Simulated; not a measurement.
# How the conductance of CuAu/AlN/Al changes with thickness, part 2 of 5

Aim: the conductance of CuAu/AlN/Al junctions as the barrier thickens. The lower electrode is CuAu L1_0(001), the upper one Al fcc(001); the barrier is AlN rock salt(001) (non-polar). In the first transport cell, after relaxation, the nearest pair of electrode and barrier is Au–Al at 2.85 Å, along the normal, at the lower face and Al–N at 2.09 Å, along the normal, at the upper one. All share a net of side 2.878 Å, which strains the lower electrode by +0.0 %, the upper one by +0.8 % and the barrier by +0.0 %, against typed lattice constants near PBE's. The first steps treat the bulk electrodes alone.

PBE DFT, plane waves, PAW files (the session's first sound run).

So far: Set-up; The strained electrode, electrode CuAu L1 0(001), k-mesh 12×12×9; Layer spacing of the electrode, electrode Al fcc(001), k-mesh 12×12×8.

**4. Relaxing the interfaces**

System of this step: CuAu/AlN/Al. The cell holds 16 atoms: 2 Cu, 2 Au, 4 N and 8 Al. Cell: a = 2.878 Å, b = 2.878 Å, c = 38.123 Å, α = 90.0°, β = 90.0°, γ = 90.0°. Vacuum lies along c.

The starting distances are typed guesses, too rough for a quantity that is exponential in distance. A short slab in vacuum serves: only the barrier and the layers next to it are taken over, and later cells can add or drop layers in the barrier's middle. The dipole correction removes the field that unlike faces would set up across the vacuum.

input.yaml

```yaml
crystal:
  lattice:
    - [2.878, 0.0, 0.0]
    - [0.0, 2.878, 0.0]
    - [0.0, 0.0, 38.1231770371]
  atoms:
    - { symbol: Cu, position: [0.0, 0.0, 0.2098460995] }
    - { symbol: Au, position: [0.5, 0.5, 0.2570606059] }
    - { symbol: Cu, position: [0.0, 0.0, 0.3042751124] }
    - { symbol: Au, position: [0.5, 0.5, 0.3514896188] }
    - { symbol: "N", position: [0.0, 0.0, 0.4202142164] }
    - { symbol: Al, position: [0.5, 0.5, 0.4202142164] }
    - { symbol: "N", position: [0.5, 0.5, 0.473592839] }
    - { symbol: Al, position: [0.0, 0.0, 0.473592839] }
    - { symbol: "N", position: [0.0, 0.0, 0.5269714616] }
    - { symbol: Al, position: [0.5, 0.5, 0.5269714616] }
    - { symbol: "N", position: [0.5, 0.5, 0.5803500841] }
    - { symbol: Al, position: [0.0, 0.0, 0.5803500841] }
    - { symbol: Al, position: [0.5, 0.5, 0.6320246861] }
    - { symbol: Al, position: [0.0, 0.0, 0.6847344243] }
    - { symbol: Al, position: [0.5, 0.5, 0.7374441624] }
    - { symbol: Al, position: [0.0, 0.0, 0.7901539005] }
kpoints:
  mp_grid: { grid: [8, 8, 1] }
scf:
  occupations: { method: fermi_dirac, width: 0.1 }
  max_iter: 150
hamiltonian:
  xc: pbe
efield:
  axis: 3
  dipole_correction: true
relax:
  f_tol: 0.04
  max_steps: 60
output:
  forces: true
```

Launch:

```
> dft run input.yaml --threads 4 --pin off --max-ram 10240MiB --backend cpu --events-out ev --progress --plain --runs-dir out
```

Numbers of over 12 decimals in the logs are rounded to 6 here.

The program printed:

```text
[...]
Crystal: 16 atoms, lattice volume = 315.770 Å³
Basis set: ecut = 420 eV, 6139 PW (Γ), exchange–correlation on 40×40×512 points (8 copies of the dense FFT grid, shifted against one another)
Bands: 76, of which v1, the nominal top of the filled ones, is band 60 counted from 1 (59 counted from 0)
Symmetry: 8 space group operations
[...]
k-points: 15 of 64
[...]
SCF iter   1: F=—  HF=-45391.507358 eV  |F-HF|=—  |Δ(HF+E_count)|=         —  Δρ=4.52e-3  dr2=2.53e0  ethr=1.77e-3  p=0.016 e·Å  D=8.90e-3 V/Å  ΔV_dip=-0.34 eV  dr2_dipole=5.31e-1  V_vac-E_F(+/−)=3.97/4.30 eV  ⟨swp⟩=11.2  Hψ=6242  notcnv=0  defer=28
efield: sawtooth ramp at fractional position 0.9500 (placed from the atoms, in the widest stretch of the axis that holds none; the zero of the levels goes with the place), width 0.1000; the density the first Hamiltonian is built on has a dipole p = 0.016 e·Å; the dipole correction subtracts the counter field D = 8.90e-3 V/Å, which shifts the + side's vacuum level by -0.34 eV against the − side's; the planar-averaged density in the ramp window peaks in size at 1.7e-4 e/Å³
[...]
SCF iter   2: F=—  HF=-45391.454187 eV  |F-HF|=—  |Δ(HF+E_count)|=   5.32e-2  Δρ=3.30e-3  dr2=1.38e-1  ethr=1.77e-3  p=0.001 e·Å  D=4.04e-4 V/Å  ΔV_dip=-0.02 eV  dr2_dipole=3.16e-3  V_vac-E_F(+/−)=4.37/4.39 eV  ⟨swp⟩=2.3  Hψ=1399  notcnv=0  defer=59
[...]
SCF iter   7: F=-45391.440480 eV  HF=-45391.440499 eV  |F-HF|=1.98e-5  |Δ(HF+E_count)|=   6.27e-6  Δρ=9.37e-5  dr2=2.52e-5  ethr=3.33e-8  p=-0.004 e·Å  D=-2.07e-3 V/Å  ΔV_dip=0.08 eV  dr2_dipole=8.65e-7  V_vac-E_F(+/−)=4.42/4.34 eV  ⟨swp⟩=3.9  Hψ=4721  notcnv=0
SCF 1 converged in 7 iterations: F = -45391.440480 eV  dr2 = 2.52e-5
[...]
relax step   1: F+E_penalty+E_count = -45391.44047954 eV  Δ(F+E_penalty+E_count) = +0.000e0 eV  max|allowed force component| = 1.032e0 eV/Å  Δτ_max = 0.0000 Å  (7 SCF iters, dr2 threshold 4.00e-5 eV, accepted)
[...]
SCF iter   1: F=—  HF=-45391.748490 eV  |F-HF|=—  |Δ(HF+E_count)|=         —  Δρ=1.15e-2  dr2=3.62e-1  ethr=3.00e-4  p=-0.004 e·Å  D=-2.07e-3 V/Å  ΔV_dip=0.08 eV  dr2_dipole=7.21e-2  V_vac-E_F(+/−)=4.42/4.34 eV  ⟨swp⟩=1.3  Hψ=5043  notcnv=0  defer=48
efield: sawtooth ramp at fractional position 0.9500 (handed on by an earlier solve), width 0.1000; the density the first Hamiltonian is built on has a dipole p = -0.004 e·Å; the dipole correction subtracts the counter field D = -2.07e-3 V/Å, which shifts the + side's vacuum level by +0.08 eV against the − side's; the planar-averaged density in the ramp window peaks in size at 1.6e-5 e/Å³
[...]
SCF iter   2: F=—  HF=-45391.728764 eV  |F-HF|=—  |Δ(HF+E_count)|=   1.97e-2  Δρ=1.21e-2  dr2=4.58e-1  ethr=3.00e-4  p=-0.008 e·Å  D=-4.55e-3 V/Å  ΔV_dip=0.17 eV  dr2_dipole=3.68e-2  V_vac-E_F(+/−)=4.42/4.25 eV  ⟨swp⟩=2.3  Hψ=2154  notcnv=0  defer=48
[...]
SCF iter   8: F=-45391.642433 eV  HF=-45391.642452 eV  |F-HF|=1.88e-5  |Δ(HF+E_count)|=   6.44e-6  Δρ=4.80e-5  dr2=1.87e-5  ethr=5.54e-8  p=-0.004 e·Å  D=-2.17e-3 V/Å  ΔV_dip=0.08 eV  dr2_dipole=2.19e-6  V_vac-E_F(+/−)=4.40/4.31 eV  ⟨swp⟩=3.5  Hψ=4254  notcnv=0
SCF 2 converged in 8 iterations: F = -45391.642433 eV  dr2 = 1.87e-5
relax step   2: F+E_penalty+E_count = -45391.64243310 eV  Δ(F+E_penalty+E_count) = -2.020e-1 eV  max|allowed force component| = 8.105e-1 eV/Å  Δτ_max = 0.1950 Å  (8 SCF iters, dr2 threshold 6.65e-5 eV, accepted)
SCF iter   1: F=—  HF=-45391.876087 eV  |F-HF|=—  |Δ(HF+E_count)|=         —  Δρ=1.09e-2  dr2=5.57e-1  ethr=2.78e-3  p=-0.004 e·Å  D=-2.17e-3 V/Å  ΔV_dip=0.08 eV  dr2_dipole=9.94e-2  V_vac-E_F(+/−)=4.36/4.27 eV  ⟨swp⟩=5.9  Hψ=3695  notcnv=0  defer=46
[...]
SCF iter   8: F=-45391.755886 eV  HF=-45391.755891 eV  |F-HF|=5.46e-6  |Δ(HF+E_count)|=   7.91e-6  Δρ=5.41e-5  dr2=1.04e-5  ethr=3.42e-8  p=-0.005 e·Å  D=-2.85e-3 V/Å  ΔV_dip=0.11 eV  dr2_dipole=9.23e-8  V_vac-E_F(+/−)=4.38/4.27 eV  ⟨swp⟩=3.7  Hψ=4351  notcnv=0
SCF 3 converged in 8 iterations: F = -45391.755886 eV  dr2 = 1.04e-5
relax step   3: F+E_penalty+E_count = -45391.75588596 eV  Δ(F+E_penalty+E_count) = -1.135e-1 eV  max|allowed force component| = 2.467e-1 eV/Å  Δτ_max = 0.1751 Å  (8 SCF iters, dr2 threshold 4.11e-5 eV, accepted)
[...]
relax step   4: F+E_penalty+E_count = -45391.77087975 eV  Δ(F+E_penalty+E_count) = -1.499e-2 eV  max|allowed force component| = 1.503e-1 eV/Å  Δτ_max = 0.0708 Å  (8 SCF iters, dr2 threshold 5.64e-6 eV, accepted)
[...]
relax step   5: F+E_penalty+E_count = -45391.77655367 eV  Δ(F+E_penalty+E_count) = -5.674e-3 eV  max|allowed force component| = 6.621e-2 eV/Å  Δτ_max = 0.0406 Å  (8 SCF iters, dr2 threshold 2.09e-6 eV, accepted)
[...]
relax step   6: F+E_penalty+E_count = -45391.77656649 eV  Δ(F+E_penalty+E_count) = -1.281e-5 eV  max|allowed force component| = 1.095e-1 eV/Å  Δτ_max = 0.0301 Å  (9 SCF iters, accepted)
[...]
relax step   7: F+E_penalty+E_count = -45391.77833694 eV  Δ(F+E_penalty+E_count) = -1.770e-3 eV  max|allowed force component| = 1.121e-2 eV/Å  Δτ_max = 0.0286 Å  (7 SCF iters, dr2 threshold 2.33e-6 eV, accepted)
[...]
SCF iter   4: F=-45391.778337 eV  HF=-45391.778337 eV  |F-HF|=5.36e-9  |Δ(HF+E_count)|=   6.21e-8  Δρ=2.36e-6  dr2=1.40e-8  ethr=8.33e-11  p=-0.005 e·Å  D=-3.14e-3 V/Å  ΔV_dip=0.12 eV  dr2_dipole=7.06e-10  V_vac-E_F(+/−)=4.37/4.25 eV  ⟨swp⟩=4.1  Hψ=4753  notcnv=0
SCF 8 converged in 4 iterations: F = -45391.778337 eV  dr2 = 1.40e-8
relax step   8: F+E_penalty+E_count = -45391.77833749 eV  Δ(F+E_penalty+E_count) = -5.496e-7 eV  max|allowed force component| = 1.121e-2 eV/Å  Δτ_max = 0.0000 Å  (4 SCF iters, accepted)
SCF converged after 4 iterations
Free energy (F): -45391.778337 eV
[...]
Internal energy: -45391.682327 eV  (E = F + TS)
E sigma→0 (E₀):  -45391.730332 eV
Entropy (-TS):   -0.096010 eV (-6.001 meV/atom)
Fermi energy:    6.192252 eV
Dipole field:    D = -0.003107 V/Å  (p = -0.005422 e·Å, saw-weighted, corrected)
Work function:   Φ+ = 4.3658 eV   Φ− = 4.2474 eV
Levels:          The Fermi level and band energies are counted from a zero that moves with the ramp; work functions are not
[...]
--- Forces (eV/Å), atoms counted from 1 ---
  atom   1  Cu    -0.00000000     0.00000000     0.00224907
  atom   2  Au     0.00000000     0.00000000    -0.00379547
  atom   3  Cu    -0.00000000     0.00000000     0.00898943
  atom   4  Au    -0.00000000     0.00000000    -0.00672567
  atom   5  N     -0.00000000     0.00000000     0.01036133
  atom   6  Al    -0.00000000     0.00000000    -0.00144866
  atom   7  N      0.00000000     0.00000000     0.00591638
  atom   8  Al    -0.00000000     0.00000000    -0.00801819
  atom   9  N      0.00000000     0.00000000     0.00373006
  atom  10  Al    -0.00000000     0.00000000     0.00394474
  atom  11  N      0.00000000     0.00000000    -0.00566942
  atom  12  Al     0.00000000     0.00000000    -0.00841560
  atom  13  Al    -0.00000000     0.00000000     0.00701375
  atom  14  Al    -0.00000000     0.00000000    -0.01120801
  atom  15  Al    -0.00000000     0.00000000    -0.00240956
  atom  16  Al     0.00000000     0.00000000     0.00552089
  max |Σ_I F_I| component: 3.51e-5 eV/Å
--- Relaxed structure (8 steps of the walk, 8 accepted, 0 SCFs on fresh bases) ---
  F+E_penalty+E_count = -45391.77833749 eV   max|allowed force component| = 1.121e-2 eV/Å
  atoms:
    - { symbol: Cu, position: [0, 0.0, 0.203192] }
    - { symbol: Au, position: [0.5, 0.5, 0.248145] }
    - { symbol: Cu, position: [0, 0.0, 0.295766] }
    - { symbol: Au, position: [0.5, 0.5, 0.342811] }
    - { symbol: N, position: [0, 0.0, 0.420580] }
    - { symbol: Al, position: [0.5, 0.5, 0.417670] }
    - { symbol: N, position: [0.5, 0.5, 0.475161] }
    - { symbol: Al, position: [0, 0.0, 0.472156] }
    - { symbol: N, position: [0, 0.0, 0.529601] }
    - { symbol: Al, position: [0.5, 0.5, 0.526500] }
    - { symbol: N, position: [0.5, 0.5, 0.584128] }
    - { symbol: Al, position: [0, 0.0, 0.581148] }
    - { symbol: Al, position: [0.5, 0.5, 0.638835] }
    - { symbol: Al, position: [0, 0.0, 0.691461] }
    - { symbol: Al, position: [0.5, 0.5, 0.743793] }
    - { symbol: Al, position: [0, 0.0, 0.798339] }
```

Run time: 45 s. Hardware: 4 threads of Arm Neoverse V2, shared host; peak memory 0.98 GiB.

Step by step:

```tsv
step	energy less that of the first step (eV)	largest force component (eV/Å)
1	0.0000	1.0317
2	-0.2020	0.8105
3	-0.3154	0.2467
4	-0.3304	0.1503
5	-0.3361	0.0662
6	-0.3361	0.1095
7	-0.3379	0.0112
8	-0.3379	0.0112
```

Forces are held to the 8 operations that the run works with; a distortion that breaks them can't arise in this run.

The atoms that moved most (Å):

```tsv
atom	dx	dy	dz	length
Au2	0.000	0.000	-0.340	0.340
Au4	0.000	0.000	-0.331	0.331
Cu3	0.000	0.000	-0.324	0.324
Al16	0.000	0.000	0.312	0.312
Al13	0.000	0.000	0.260	0.260
Al14	0.000	0.000	0.256	0.256
Cu1	0.000	0.000	-0.254	0.254
Al15	0.000	0.000	0.242	0.242
```

Numbers from this step:

| Quantity | Value |
| --- | --- |
| free energy | -45391.7783 eV |
| Fermi energy | 6.192 eV |

The largest force component on a free atom ends at 0.011 eV/Å. At one or more of this run's solves the program warned of density in the dipole ramp over its bound, where dipole, forces and levels can be off.

(Continued in part 3 of 5.)

[Logs are printed without paths, hosts, clocks, repeated set-up lines and the standing remarks that a program may print on its own settings, such as how far it seeks lower states.]

[Hosts, paths, dates, database ids (printed as entryN), source tags and the programs' standing remarks are cut or masked in the printed files.]
